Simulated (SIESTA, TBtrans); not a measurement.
# 5 layers of LiF(001) between Fe (100) leads (relaxed at zero bias, lead layers held): electron transport

Which level of theory is enough for the transmission of 5 layers of LiF(001) between Fe (100) leads (relaxed at zero bias, lead layers held)? The current runs along the third cell vector; the first and last atoms are layers of the leads.

Method: PBE, numerical atomic orbitals (DZP), PseudoDojo norm-conserving files converted to PSML; other levels are named step by step, in the first sound run; inputs show where later runs differ, in SIESTA 5.4.2 and TBtrans 5.4.2.

### Step 1. Starting point

The cell holds 27 atoms: 17 Fe, 5 F and 5 Li. Its edges and angles: a = 2.866 Å, b = 2.866 Å, c = 35.588 Å, α = 90.0°, β = 90.0°, γ = 90.0°. Regions: left electrode layer, 6 atoms (6 Fe); scattering region, 15 atoms (5 Fe, 5 F and 5 Li); right electrode layer, 6 atoms (6 Fe). The structure's axis is c.

### Step 2. Relaxation with the leads held

Contact distances set the coupling to the leads, so they are relaxed before any transport step; the lead layers are held so that they stay copies of the electrode cell.

Input file RELAX.fdf:

```
SystemLabel RELAX
NumberOfAtoms 27
NumberOfSpecies 3
%block ChemicalSpeciesLabel
  1 26 Fe
  2 9 F
  3 3 Li
%endblock ChemicalSpeciesLabel
LatticeConstant 1.0 Ang
%block LatticeVectors
  2.866000 0.000000 0.000000
  0.000000 2.866000 0.000000
  0.000000 0.000000 35.588000
%endblock LatticeVectors
AtomicCoordinatesFormat Ang
%block AtomicCoordinatesAndAtomicSpecies
  0.000000 0.000000 0.716500 1
  1.433000 1.433000 2.149500 1
  0.000000 0.000000 3.582500 1
  1.433000 1.433000 5.015500 1
  0.000000 0.000000 6.448500 1
  1.433000 1.433000 7.881500 1
  0.000000 0.000000 9.314500 1
  1.433000 1.433000 10.747500 1
  1.433000 1.433000 12.997500 2
  0.000000 0.000000 12.997500 3
  0.000000 0.000000 15.037500 2
  1.433000 1.433000 15.037500 3
  1.433000 1.433000 17.077500 2
  0.000000 0.000000 17.077500 3
  0.000000 0.000000 19.117500 2
  1.433000 1.433000 19.117500 3
  1.433000 1.433000 21.157500 2
  0.000000 0.000000 21.157500 3
  1.433000 1.433000 23.407500 1
  0.000000 0.000000 24.840500 1
  1.433000 1.433000 26.273500 1
  0.000000 0.000000 27.706500 1
  1.433000 1.433000 29.139500 1
  0.000000 0.000000 30.572500 1
  1.433000 1.433000 32.005500 1
  0.000000 0.000000 33.438500 1
  1.433000 1.433000 34.871500 1
%endblock AtomicCoordinatesAndAtomicSpecies
%block DM.InitSpin
  1 2.60
  2 2.60
  3 2.60
  4 2.60
  5 2.60
  6 2.60
  7 2.60
  8 2.60
  19 2.60
  20 2.60
  21 2.60
  22 2.60
  23 2.60
  24 2.60
  25 2.60
  26 2.60
  27 2.60
%endblock DM.InitSpin
XC.Functional GGA
XC.Authors PBE
PAO.BasisSize DZP
PAO.EnergyShift 0.01 Ry
PAO.SplitNorm 0.15
Mesh.Cutoff 200 Ry
ElectronicTemperature 1200 K
Spin polarized
MaxSCFIterations 100
SCF.MustConverge false
SCF.DM.Tolerance 0.001
SCF.H.Tolerance 0.01 eV
SCF.Mixer.Method Pulay
SCF.Mixer.Weight 0.1
SCF.Mixer.History 8
WriteMullikenPop 1
PAO.Polarization.NonPerturbative true
%block kgrid.MonkhorstPack
  4 0 0 0.0
  0 4 0 0.0
  0 0 1 0.0
%endblock kgrid.MonkhorstPack
Diag.ParallelOverK true
MD.TypeOfRun Broyden
MD.Steps 14
MD.MaxForceTol 0.1 eV/Ang
MD.MaxDispl 0.15 Ang
Geometry.Must.Converge false
WriteForces true
WriteMDXmol true
%block Geometry.Constraints
  atom [1 -- 6]
  atom [22 -- 27]
%endblock Geometry.Constraints
```

Launch:

```sh
OMP_NUM_THREADS=1 mpirun -n 4 siesta RELAX.fdf > relax.out
```

Output:

```text
[set-up: chosen lines alone; mixer, timer, moment and ruler lines and repeats of a warning are left out throughout]
                           *  WELCOME TO SIESTA  *
reinit: Reading from file RELAX.fdf
reinit: System Label: RELAX
Semicore shell(s) with  8 electrons included in the valence for Fe
Semicore shell(s) with  2 electrons included in the valence for Li
%block PAO.Basis                 # Define Basis set
# WARNING: This information might be incomplete!
Fe                    5                    # Species label, number of l-shells
 n=3   0   1                         # n, l, Nzeta
   2.379
   1.000
 n=4   0   2                         # n, l, Nzeta
   6.575      4.796
   1.000      1.000
 n=3   1   1                         # n, l, Nzeta
   2.635
   1.000
 n=4   1   1                         # n, l, Nzeta
   6.575
   1.000
 n=3   2   2                         # n, l, Nzeta
   4.098      2.575
   1.000      1.000
F                     3                    # Species label, number of l-shells
 n=2   0   2                         # n, l, Nzeta
   3.215      2.050
   1.000      1.000
 n=2   1   2                         # n, l, Nzeta
   3.929      2.489
   1.000      1.000
 n=3   2   1                         # n, l, Nzeta
   3.929
   1.000
Li                    3                    # Species label, number of l-shells
 n=1   0   1                         # n, l, Nzeta
   2.447
   1.000
 n=2   0   2                         # n, l, Nzeta
   8.986      6.783
   1.000      1.000
 n=2   1   1                         # n, l, Nzeta
   8.986
   1.000
%endblock PAO.Basis
siesta: System type = bulk
initatomlists: Number of atoms, orbitals, and projectors:     27   418   411
redata: Spin configuration                          = collinear
redata: Mesh Cutoff                                 =   200.0000 Ry
redata: Max. number of SCF Iter                     =      100
Total number of electrons:   322.000000
siesta: k-grid: Number of k-points = 11
  [ 1 -- 6 ]
  [ 22 -- 27 ]
                        Begin Broyden opt. move =      0
Attempting to read DM from file... Failed...
InitMesh: MESH = 30 x 30 x 320 = 288000
InitMesh: Mesh cutoff (required, used) =   200.000   223.457 Ry
[...]
iscf     Eharris(eV)        E_KS(eV)     FreeEng(eV)     dDmax    Ef(eV) dHmax(eV)
   scf:    1   -61735.709059   -62137.004455   -62137.858376  0.523560 -2.291003100.033428
   scf:    2    77005.139382   -17060.552211   -17061.261067  1.073156 -5.084481**********
   scf:    3    -3799.949272   -54137.626389   -54138.630424  1.114653 -3.294536914.753524
   scf:    4   -62443.521432   -61835.637335   -61836.400648  0.702147 -3.315937140.518203
   scf:    5   -62219.350918   -62270.421292   -62271.147170  0.429418 -3.484348 35.113133
   scf:    6   -61602.793912   -62062.796343   -62063.507094  0.153530 -3.634998155.125229
   scf:    7   -62281.099877   -62297.642799   -62298.443298  0.177446 -4.187830 15.818556
   scf:    8   -62258.118641   -62290.918489   -62291.682390  0.125622 -4.414237 26.181809
   scf:    9   -62304.406472   -62307.331257   -62308.091134  0.122715 -4.517868 14.050848
   scf:   10   -62292.908620   -62305.298858   -62305.994386  0.075926 -4.646820 17.528129
   scf:   11   -62298.514098   -62308.082997   -62308.797700  0.123222 -4.835551 12.449736
   scf:   12   -62300.647264   -62305.262732   -62306.003171  0.049511 -4.783578 17.280203
[... 172 or more further cycles, with the geometry moves between them ...]
   scf:    2    13097.292571   -37203.730601   -37204.462171  0.863983 -2.890084**********
   scf:    3   -62069.120558   -62299.114496   -62299.793112  0.865877 -5.137875 34.669545
   scf:    4   -62305.689026   -62309.274935   -62309.946939  0.041778 -5.149700  8.841756
   scf:    5   -62310.837718   -62310.695774   -62311.361508  0.026418 -5.154713  1.771825
   scf:    6   -62310.703704   -62310.724231   -62311.388146  0.005833 -5.155663  1.558383
   scf:    7   -62310.753501   -62310.742761   -62311.405173  0.003178 -5.155997  0.854285
   scf:    8   -62310.752481   -62310.751617   -62311.412778  0.002735 -5.156093  0.145132
   scf:    9   -62310.751669   -62310.751667   -62311.412864  0.000125 -5.155901  0.134783
   scf:   10   -62310.751837   -62310.751799   -62311.412995  0.000297 -5.155481  0.082880
   scf:   11   -62310.751868   -62310.751909   -62311.412886  0.000356 -5.155470  0.110947
   scf:   12   -62310.751549   -62310.751847   -62311.413102  0.000412 -5.155037  0.014215
   scf:   13   -62310.751856   -62310.751853   -62311.413104  0.000043 -5.155103  0.009220
SCF Convergence by DM+H criterion
max |DM_out - DM_in|         :     0.0000425223
max |H_out - H_in|      (eV) :     0.0092203842
SCF cycle converged after 13 iterations
[...]
siesta: E_KS(eV) =           -62310.7519
[...]
Max    0.099341    constrained
[...]
outcoor: Relaxed atomic coordinates (Ang):
[...]
siesta: Final energy (eV):
siesta:  Band Struct. =  -11219.902583
siesta:       Kinetic =   29614.646787
siesta:       Hartree =   98656.202510
siesta:         Edftu =       0.000000
siesta:       Eso     =       0.000000
siesta:    Ext. field =       0.000000
siesta:         Exch. =   -8722.323768
siesta:         Corr. =    -498.669221
siesta:     Bulk bias =       0.000000
siesta:   Exch.-corr. =   -9220.992989
siesta:  Ion-electron = -228734.738921
siesta:       Ion-ion =   47374.130760
siesta:       Ekinion =       0.000000
siesta: D3 dispersion =       0.000000
siesta:         Total =  -62310.751853
siesta:         Fermi =      -5.155103
siesta: Atomic forces (eV/Ang):
siesta:      1   -0.000000   -0.000000   -0.010173
siesta:      2    0.000000   -0.000000    0.014910
siesta:      3   -0.000000    0.000000    0.005576
siesta:      4   -0.000000   -0.000000    0.022994
siesta:      5    0.000000    0.000000   -0.137090
siesta:      6    0.000000   -0.000000   -0.075476
siesta:      7    0.000000   -0.000001   -0.099341
siesta:      8   -0.000000    0.000001   -0.098990
siesta:      9    0.000000    0.000000   -0.046862
siesta:     10   -0.000000    0.000000   -0.017127
siesta:     11   -0.000000    0.000000    0.007735
siesta:     12    0.000000    0.000000    0.032455
siesta:     13    0.000000   -0.000000    0.000386
siesta:     14   -0.000000    0.000000   -0.000486
siesta:     15   -0.000000   -0.000000   -0.007780
siesta:     16   -0.000000   -0.000000   -0.034442
siesta:     17    0.000000    0.000000    0.044517
siesta:     18   -0.000000   -0.000000    0.015621
siesta:     19    0.000001    0.000001    0.089899
siesta:     20   -0.000000   -0.000000    0.084960
siesta:     21    0.000000   -0.000000    0.045727
siesta:     22    0.000000    0.000000    0.208985
siesta:     23   -0.000000   -0.000000   -0.015764
siesta:     24    0.000000   -0.000000   -0.007949
siesta:     25   -0.000000    0.000000   -0.021768
siesta:     26   -0.000000   -0.000000    0.008133
siesta:     27    0.000000    0.000000   -0.003119
siesta: ----------------------------------------
siesta:    Tot    0.000000    0.000001    0.005532
[...]
WARNING: BASIS_ENTHALPY and BASIS_HARRIS_ENTHALPY files are deprecated. They will be removed in future releases.
[...]
Mulliken Atomic Populations:
Atom #   charge [q] valence [e]      Sz [e]  Species
     1    -0.001447   16.001447    2.305754  Fe
     2     0.000257   15.999743    2.313432  Fe
     3    -0.002053   16.002053    2.300537  Fe
     4     0.001143   15.998857    2.309361  Fe
     5    -0.006584   16.006584    2.309959  Fe
     6     0.033151   15.966849    2.504289  Fe
     7    -0.202974   16.202974    2.383317  Fe
     8     0.336623   15.663377    3.053528  Fe
     9    -0.336046    7.336046    0.021312  F
    10     0.159125    2.840875   -0.041754  Li
    11    -0.390862    7.390862    0.000388  F
    12     0.417181    2.582819    0.005156  Li
    13    -0.393843    7.393843    0.000009  F
    14     0.377648    2.622352    0.002018  Li
    15    -0.390916    7.390916    0.000389  F
    16     0.416938    2.583062    0.005202  Li
    17    -0.336278    7.336278    0.021404  F
    18     0.159028    2.840972   -0.041509  Li
    19     0.336282   15.663718    3.053972  Fe
    20    -0.201137   16.201137    2.388208  Fe
    21     0.033156   15.966844    2.504279  Fe
    22    -0.008891   16.008891    2.302508  Fe
    23     0.002008   15.997992    2.309410  Fe
    24    -0.001866   16.001866    2.299908  Fe
    25     0.000762   15.999238    2.313681  Fe
    26    -0.001614   16.001614    2.305689  Fe
    27     0.001209   15.998791    2.313463  Fe
-------------------------------------------
 Total     0.000000               41.243911
[...]
Job completed
Job completed
```

Run time: 11 min. Hardware: 4 MPI ranks of Arm Neoverse V1, shared host; peak memory 1.2 GiB.

Relaxation path:

```csv
step,energy less that of the first step (eV)
1,0.0000
2,-0.0371
3,-0.0814
4,-0.0933
```

The atoms that moved most (Å):

```csv
atom,dx,dy,dz,length
Fe8,0.000,0.000,-0.067,0.067
Fe19,0.000,0.000,0.065,0.065
F17,0.000,0.000,-0.024,0.024
F9,0.000,0.000,0.023,0.023
Fe20,0.000,0.000,-0.021,0.021
Fe7,0.000,0.000,0.020,0.020
Li18,0.000,0.000,0.017,0.017
Li10,0.000,0.000,-0.017,0.017
```

The relaxed structure:

```xyz
27
Lattice="2.8660 0.0000 0.0000 0.0000 2.8660 0.0000 0.0000 0.0000 35.5880" Properties=species:S:1:pos:R:3 pbc="T T T"
Fe    0.0000    0.0000    0.7165
Fe    1.4330    1.4330    2.1495
Fe    0.0000    0.0000    3.5825
Fe    1.4330    1.4330    5.0155
Fe    0.0000    0.0000    6.4485
Fe    1.4330    1.4330    7.8815
Fe    0.0000    0.0000    9.3345
Fe    1.4330    1.4330   10.6808
F     1.4330    1.4330   13.0207
Li    0.0000    0.0000   12.9808
F     0.0000    0.0000   15.0386
Li    1.4330    1.4330   15.0440
F     1.4330    1.4330   17.0774
Li    0.0000    0.0000   17.0776
F     0.0000    0.0000   19.1162
Li    1.4330    1.4330   19.1110
F     1.4330    1.4330   21.1331
Li    0.0000    0.0000   21.1743
Fe    1.4330    1.4330   23.4729
Fe    0.0000    0.0000   24.8199
Fe    1.4330    1.4330   26.2819
Fe    0.0000    0.0000   27.7065
Fe    1.4330    1.4330   29.1395
Fe    0.0000    0.0000   30.5725
Fe    1.4330    1.4330   32.0055
Fe    0.0000    0.0000   33.4385
Fe    1.4330    1.4330   34.8715
```

This step gave:

```yaml
free_energy: -62311.4131 eV
fermi_energy: -5.155 eV
orbitals: 418
largest_force_component_on_a_free_atom: 0.09934 eV/Å
geometry_steps: 5
```

Mulliken moment by element, in μB:

```csv
element,atoms,mean,spread (r.m.s.),least,largest
Fe,17,2.43,0.24,2.30,3.05
F,5,0.01,0.01,0.00,0.02
Li,5,-0.01,0.02,-0.04,0.01
```

The atoms farthest from the mean of their element:

```csv
atom,"x, y, z (Å)",Mulliken moment (μB)
Fe19,"1.43, 1.43, 23.47",3.05
Fe8,"1.43, 1.43, 10.68",3.05
Fe24,"0.00, 0.00, 30.57",2.30
Fe3,"0.00, 0.00, 3.58",2.30
Fe22,"0.00, 0.00, 27.71",2.30
Fe26,"0.00, 0.00, 33.44",2.31
Fe1,"0.00, 0.00, 0.72",2.31
Fe4,"1.43, 1.43, 5.02",2.31
```

The path lists 4 of the run's 5 geometries; the energy of the last one is missing from the table. From the first geometry to the last the energy changes by -0.0961 eV.

### Step 3. Bulk run of the lead

This step: PBE, numerical atomic orbitals (DZP), PseudoDojo norm-conserving files converted to PSML; periodic bulk run (SIESTA 5.4.2).

System of this step: principal layer of the lead. The cell holds 6 atoms: 6 Fe. Its edges and angles: a = 2.866 Å, b = 2.866 Å, c = 8.598 Å, α = 90.0°, β = 90.0°, γ = 90.0°. The structure's axis is c.

First the electrode alone: a periodic run of one principal layer, saved for the self-energies. Its Fermi level is the reference for all that follows.

Input file ELEC.fdf:

```
SystemLabel ELEC
NumberOfAtoms 6
NumberOfSpecies 3
%block ChemicalSpeciesLabel
  1 26 Fe
  2 9 F
  3 3 Li
%endblock ChemicalSpeciesLabel
LatticeConstant 1.0 Ang
%block LatticeVectors
  2.866000 0.000000 0.000000
  0.000000 2.866000 0.000000
  0.000000 0.000000 8.598000
%endblock LatticeVectors
AtomicCoordinatesFormat Ang
%block AtomicCoordinatesAndAtomicSpecies
  0.000000 0.000000 0.716500 1
  1.433000 1.433000 2.149500 1
  0.000000 0.000000 3.582500 1
  1.433000 1.433000 5.015500 1
  0.000000 0.000000 6.448500 1
  1.433000 1.433000 7.881500 1
%endblock AtomicCoordinatesAndAtomicSpecies
%block DM.InitSpin
  1 2.60
  2 2.60
  3 2.60
  4 2.60
  5 2.60
  6 2.60
%endblock DM.InitSpin
XC.Functional GGA
XC.Authors PBE
PAO.BasisSize DZP
PAO.EnergyShift 0.01 Ry
PAO.SplitNorm 0.15
Mesh.Cutoff 300 Ry
ElectronicTemperature 300 K
Spin polarized
MaxSCFIterations 200
SCF.MustConverge true
SCF.DM.Tolerance 0.0001
SCF.H.Tolerance 0.001 eV
SCF.Mixer.Method Pulay
SCF.Mixer.Weight 0.05
SCF.Mixer.History 10
WriteMullikenPop 1
PAO.Polarization.NonPerturbative true
%block kgrid.MonkhorstPack
  10 0 0 0.0
  0 10 0 0.0
  0 0 12 0.0
%endblock kgrid.MonkhorstPack
Diag.ParallelOverK true
TS.HS.Save true
TS.DE.Save true
```

Launch:

```sh
OMP_NUM_THREADS=1 mpirun -n 4 siesta ELEC.fdf > periodic.lead.out
```

Output:

```text
[set-up: chosen lines alone; mixer, timer, moment and ruler lines and repeats of a warning are left out throughout]
                           *  WELCOME TO SIESTA  *
reinit: Reading from file ELEC.fdf
reinit: System Label: ELEC
Semicore shell(s) with  8 electrons included in the valence for Fe
Semicore shell(s) with  2 electrons included in the valence for Li
%block PAO.Basis                 # Define Basis set
# WARNING: This information might be incomplete!
Fe                    5                    # Species label, number of l-shells
 n=3   0   1                         # n, l, Nzeta
   2.379
   1.000
 n=4   0   2                         # n, l, Nzeta
   6.575      4.796
   1.000      1.000
 n=3   1   1                         # n, l, Nzeta
   2.635
   1.000
 n=4   1   1                         # n, l, Nzeta
   6.575
   1.000
 n=3   2   2                         # n, l, Nzeta
   4.098      2.575
   1.000      1.000
F                     3                    # Species label, number of l-shells
 n=2   0   2                         # n, l, Nzeta
   3.215      2.050
   1.000      1.000
 n=2   1   2                         # n, l, Nzeta
   3.929      2.489
   1.000      1.000
 n=3   2   1                         # n, l, Nzeta
   3.929
   1.000
Li                    3                    # Species label, number of l-shells
 n=1   0   1                         # n, l, Nzeta
   2.447
   1.000
 n=2   0   2                         # n, l, Nzeta
   8.986      6.783
   1.000      1.000
 n=2   1   1                         # n, l, Nzeta
   8.986
   1.000
%endblock PAO.Basis
siesta: System type = bulk
initatomlists: Number of atoms, orbitals, and projectors:      6   114   108
redata: Spin configuration                          = collinear
redata: Mesh Cutoff                                 =   300.0000 Ry
redata: Max. number of SCF Iter                     =      200
Total number of electrons:    96.000000
siesta: k-grid: Number of k-points = 660
Attempting to read DM from file... Failed...
InitMesh: MESH = 30 x 30 x 90 = 81000
InitMesh: Mesh cutoff (required, used) =   300.000   302.825 Ry
[...]
iscf     Eharris(eV)        E_KS(eV)     FreeEng(eV)     dDmax    Ef(eV) dHmax(eV)
   scf:    1   -20384.439276   -20439.300187   -20439.312542  0.503140 -2.229971 11.610134
   scf:    2   -20448.750125   -20444.147119   -20444.159632  0.052121 -2.601901  9.963313
   scf:    3   -20460.301363   -20457.671010   -20457.684795  0.238227 -4.824219  0.801368
   scf:    4   -20457.509222   -20457.707218   -20457.721883  0.027337 -4.545935  0.883106
   scf:    5   -20457.963478   -20457.827709   -20457.842442  0.042380 -4.647630  0.318822
   scf:    6   -20457.861639   -20457.850299   -20457.864576  0.012414 -4.702150  0.055237
   scf:    7   -20457.850331   -20457.850341   -20457.864678  0.005754 -4.699679  0.095560
   scf:    8   -20457.852813   -20457.852244   -20457.866356  0.002879 -4.721017  0.009526
   scf:    9   -20457.852240   -20457.852243   -20457.866347  0.000133 -4.721020  0.012301
   scf:   10   -20457.852248   -20457.852246   -20457.866355  0.000069 -4.720257  0.008925
   scf:   11   -20457.852228   -20457.852238   -20457.866336  0.000127 -4.721293  0.014539
   scf:   12   -20457.852218   -20457.852240   -20457.866365  0.000355 -4.717831  0.001403
mix: Pulay -- inversion failed, > SVD [rank/size] 7 / 9
   scf:   13   -20457.852245   -20457.852243   -20457.866366  0.000043 -4.718296  0.000627
SCF Convergence by DM+H criterion
max |DM_out - DM_in|         :     0.0000426750
max |H_out - H_in|      (eV) :     0.0006269753
SCF cycle converged after 13 iterations
[...]
siesta: E_KS(eV) =           -20457.8522
[...]
Max    0.000000    constrained
[...]
siesta: Final energy (eV):
siesta:  Band Struct. =   -3488.496891
siesta:       Kinetic =    9406.327600
siesta:       Hartree =    5103.891426
siesta:         Edftu =       0.000000
siesta:       Eso     =       0.000000
siesta:    Ext. field =       0.000000
siesta:         Exch. =   -2746.006123
siesta:         Corr. =    -157.134957
siesta:     Bulk bias =       0.000000
siesta:   Exch.-corr. =   -2903.141080
siesta:  Ion-electron =  -20188.304039
siesta:       Ion-ion =  -11876.626150
siesta:       Ekinion =       0.000000
siesta: D3 dispersion =       0.000000
siesta:         Total =  -20457.852243
siesta:         Fermi =      -4.718296
[...]
WARNING: BASIS_ENTHALPY and BASIS_HARRIS_ENTHALPY files are deprecated. They will be removed in future releases.
[...]
Mulliken Atomic Populations:
Atom #   charge [q] valence [e]      Sz [e]  Species
     1     0.000000   16.000000    2.310382  Fe
     2     0.000000   16.000000    2.310382  Fe
     3     0.000000   16.000000    2.310382  Fe
     4    -0.000000   16.000000    2.310382  Fe
     5    -0.000000   16.000000    2.310382  Fe
     6    -0.000000   16.000000    2.310382  Fe
-------------------------------------------
 Total     0.000000               13.862290
[...]
Job completed
Job completed
```

Elapsed: 60 s, on 4 MPI ranks; peak memory 0.76 GiB.

This step gave:

```yaml
free_energy: -20457.8664 eV
fermi_energy: -4.718 eV
orbitals: 114
largest_coupling_past_the_next_principal_layer: 0 eV
```

Mulliken moment by atom:

```csv
atom,Mulliken moment (μB)
Fe1,2.31
Fe2,2.31
Fe3,2.31
Fe4,2.31
Fe5,2.31
Fe6,2.31
```

SIESTA lists orbital radii in bohr. The longest on the lead's atoms, 6.58 bohr, is 3.48 Å, so two such orbitals overlap up to 6.96 Å; the nearest atoms of layers two apart are 10.23 Å apart. The projectors of the pseudopotentials let the Hamiltonian reach a little farther than the overlap.

The open system couples each principal layer to its neighbours alone. The stored Hamiltonian has no element past the next layer.

(Continued in part 2 of 4.)

[Logs are printed without paths, hosts, clocks, repeated set-up lines and the standing remarks that a program may print on its own settings, such as how far it seeks lower states.]

[Hosts, paths, dates, database ids (printed as entryN), source tags and the programs' standing remarks are cut or masked in the printed files.]

[The hand estimate by Mott's formula is printed only where it lies within 25 % of the full integral.]
